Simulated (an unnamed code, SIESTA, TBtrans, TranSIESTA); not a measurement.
# Transport through Cu(111) with the stacking steps - - - -

Aim: how much does the transmission of Cu(111) with the stacking steps - - - - hang on the level of theory, and what does each level cost? The current runs along the third cell vector; the first and last atoms are layers of the leads.

Calculated with SIESTA 5.4.2, TranSIESTA 5.4.2, TBtrans 5.4.2 and the unnamed code; PBE, numerical atomic orbitals (DZP), PseudoDojo norm-conserving files converted to PSML; other levels are named step by step, in the first sound run; inputs show where later runs differ.

In doubt: a PseudoDojo file used here is known to give poor structures and forces, which bears on pressures, cells, forces and phonons.

### Step 1. Starting point

The cell holds 17 atoms: 17 Cu. Its edges and angles: a = 2.574 Å, b = 2.574 Å, c = 35.726 Å, α = 90.0°, β = 90.0°, γ = 60.0°. Regions: left electrode layer, 3 atoms (3 Cu); scattering region, 11 atoms (11 Cu); right electrode layer, 3 atoms (3 Cu). The structure's axis is c.

As a file:

```xyz
17
Lattice="2.5739 0.0000 0.0000 1.2869 2.2290 0.0000 0.0000 0.0000 35.7264" Properties=species:S:1:pos:R:3 pbc="T T T"
Cu    0.0000    0.0000    1.0508
Cu    1.2869    0.7430    3.1523
Cu    2.5739    1.4860    5.2539
Cu    0.0000    0.0000    7.3554
Cu    1.2869    0.7430    9.4570
Cu    2.5739    1.4860   11.5586
Cu    1.2869    0.7430   13.6601
Cu    0.0000    0.0000   15.7617
Cu    2.5739    1.4860   17.8632
Cu    1.2869    0.7430   19.9648
Cu    2.5739    1.4860   22.0663
Cu    0.0000    0.0000   24.1679
Cu    1.2869    0.7430   26.2694
Cu    2.5739    1.4860   28.3710
Cu    0.0000    0.0000   30.4725
Cu    1.2869    0.7430   32.5741
Cu    2.5739    1.4860   34.6757
```

### Step 2. Bulk run of the lead

The half-infinite leads enter through self-energies, which come from the Hamiltonian of one bulk principal layer. This run also gives the lead's Fermi level, to which the junction is matched.

File ELEC.fdf:

```
SystemLabel ELEC
NumberOfAtoms 3
NumberOfSpecies 1
%block ChemicalSpeciesLabel
  1 29 Cu
%endblock ChemicalSpeciesLabel
LatticeConstant 1.0 Ang
%block LatticeVectors
  2.573869 0.000000 0.000000
  1.286934 2.229036 0.000000
  0.000000 0.000000 6.304665
%endblock LatticeVectors
AtomicCoordinatesFormat Ang
%block AtomicCoordinatesAndAtomicSpecies
  0.000000 0.000000 1.050777 1
  1.286934 0.743012 3.152332 1
  2.573869 1.486024 5.253887 1
%endblock AtomicCoordinatesAndAtomicSpecies
XC.Functional GGA
XC.Authors PBE
PAO.BasisSize DZP
PAO.EnergyShift 0.01 Ry
PAO.SplitNorm 0.15
Mesh.Cutoff 300 Ry
ElectronicTemperature 300 K
Spin non-polarized
MaxSCFIterations 200
SCF.MustConverge true
SCF.DM.Tolerance 0.0001
SCF.H.Tolerance 0.001 eV
SCF.Mixer.Method Pulay
SCF.Mixer.Weight 0.05
SCF.Mixer.History 10
WriteMullikenPop 1
%block kgrid.MonkhorstPack
  10 0 0 0.0
  0 10 0 0.0
  0 0 16 0.0
%endblock kgrid.MonkhorstPack
Diag.ParallelOverK true
TS.HS.Save true
TS.DE.Save true
```

Started as:

```
> OMP_NUM_THREADS=1 mpirun -n 4 siesta ELEC.fdf > dzp.lead.out
```

The program printed:

```text
[set-up: chosen lines alone; mixer, timer, moment and ruler lines and repeats of a warning are left out throughout]
                           *  WELCOME TO SIESTA  *
reinit: Reading from file ELEC.fdf
reinit: System Label: ELEC
Semicore shell(s) with  8 electrons included in the valence for Cu
%block PAO.Basis                 # Define Basis set
# WARNING: This information might be incomplete!
Cu                    5                    # Species label, number of l-shells
 n=3   0   1                         # n, l, Nzeta
   2.152
   1.000
 n=4   0   2                         # n, l, Nzeta
   6.292      4.520
   1.000      1.000
 n=3   1   1                         # n, l, Nzeta
   2.384
   1.000
 n=4   1   1                         # n, l, Nzeta
   6.292
   1.000
 n=3   2   2                         # n, l, Nzeta
   4.057      2.474
   1.000      1.000
%endblock PAO.Basis
siesta: System type = bulk
initatomlists: Number of atoms, orbitals, and projectors:      3    57    54
redata: Spin configuration                          = none
redata: Mesh Cutoff                                 =   300.0000 Ry
redata: Max. number of SCF Iter                     =      200
Total number of electrons:    57.000000
siesta: k-grid: Number of k-points = 860
Attempting to read DM from file... Failed...
InitMesh: MESH = 24 x 24 x 72 = 41472
InitMesh: Mesh cutoff (required, used) =   300.000   320.398 Ry
[...]
iscf     Eharris(eV)        E_KS(eV)     FreeEng(eV)     dDmax    Ef(eV) dHmax(eV)
   scf:    1   -15344.131937   -15433.377579   -15433.385290  1.852031  3.752233 26.736284
   scf:    2   -15457.492676   -15445.823510   -15445.830769  0.358534  2.918923 22.424273
   scf:    3   -15483.107431   -15474.978180   -15474.980257  1.241837 -0.849146  0.224823
   scf:    4   -15474.995008   -15474.990156   -15474.992374  0.023111 -0.817094  0.262112
   scf:    5   -15474.980132   -15474.987189   -15474.989606  0.070566 -0.986134  0.273293
   scf:    6   -15474.995264   -15474.992288   -15474.994626  0.016340 -0.992355  0.074581
   scf:    7   -15474.987157   -15474.990872   -15474.993134  0.008142 -1.040005  0.177979
   scf:    8   -15474.993247   -15474.992580   -15474.994893  0.005737 -1.014231  0.011071
mix: Pulay -- inversion failed, > SVD [rank/size] 4 / 7
   scf:    9   -15474.992582   -15474.992583   -15474.994900  0.000868 -1.014512  0.002954
   scf:   10   -15474.992583   -15474.992583   -15474.994900  0.000024 -1.014362  0.002208
   scf:   11   -15474.992583   -15474.992583   -15474.994900  0.000024 -1.014256  0.002043
   scf:   12   -15474.992583   -15474.992583   -15474.994900  0.000310 -1.012719  0.000623
   scf:   13   -15474.992583   -15474.992584   -15474.994899  0.000277 -1.013174  0.003967
   scf:   14   -15474.992583   -15474.992583   -15474.994900  0.000167 -1.012782  0.000613
   scf:   15   -15474.992583   -15474.992583   -15474.994900  0.000033 -1.012716  0.000002
SCF Convergence by DM+H criterion
max |DM_out - DM_in|         :     0.0000325302
max |H_out - H_in|      (eV) :     0.0000022301
SCF cycle converged after 15 iterations
[...]
siesta: E_KS(eV) =           -15474.9926
[...]
Max    0.000018    constrained
[...]
siesta: Final energy (eV):
siesta:  Band Struct. =   -2094.296910
siesta:       Kinetic =    7095.382599
siesta:       Hartree =    4651.602925
siesta:         Edftu =       0.000000
siesta:       Eso     =       0.000000
siesta:    Ext. field =       0.000000
siesta:         Exch. =   -1806.920002
siesta:         Corr. =     -95.827488
siesta:     Bulk bias =       0.000000
siesta:   Exch.-corr. =   -1902.747491
siesta:  Ion-electron =  -16525.326271
siesta:       Ion-ion =   -8793.904346
siesta:       Ekinion =       0.000000
siesta: D3 dispersion =       0.000000
siesta:         Total =  -15474.992583
siesta:         Fermi =      -1.012716
[...]
WARNING: BASIS_ENTHALPY and BASIS_HARRIS_ENTHALPY files are deprecated. They will be removed in future releases.
[...]
Mulliken Atomic Populations:
Atom #   charge [q] valence [e]  Species
     1    -0.000000   19.000000  Cu
     2     0.000000   19.000000  Cu
     3    -0.000000   19.000000  Cu
--------------------
 Total     0.000000
[...]
Job completed
Job completed
```

The job ended after 11 s (4 MPI ranks of Arm Neoverse V2, shared host; peak memory 0.63 GiB).

This step gave:

| Item | Value |
| --- | --- |
| free energy | -15474.9949 eV |
| Fermi energy | -1.013 eV |
| orbitals | 57 |
| largest coupling past the next principal layer | 0 eV |

SIESTA lists orbital radii in bohr. The longest on the lead's atoms, 6.29 bohr, is 3.33 Å, so two such orbitals overlap up to 6.66 Å; the nearest atoms of layers two apart are 8.54 Å apart. The projectors of the pseudopotentials let the Hamiltonian reach a little farther than the overlap.

A principal layer may touch only the next one. The stored Hamiltonian has no element past the next layer.

[end of part 1 of 6]

[Logs are printed without paths, hosts, clocks, repeated set-up lines and the standing remarks that a program may print on its own settings, such as how far it seeks lower states.]

[Hosts, paths, dates, database ids (printed as entryN), source tags and the programs' standing remarks are cut or masked in the printed files.]

[The hand estimate by Mott's formula is printed only where it lies within 25 % of the full integral.]
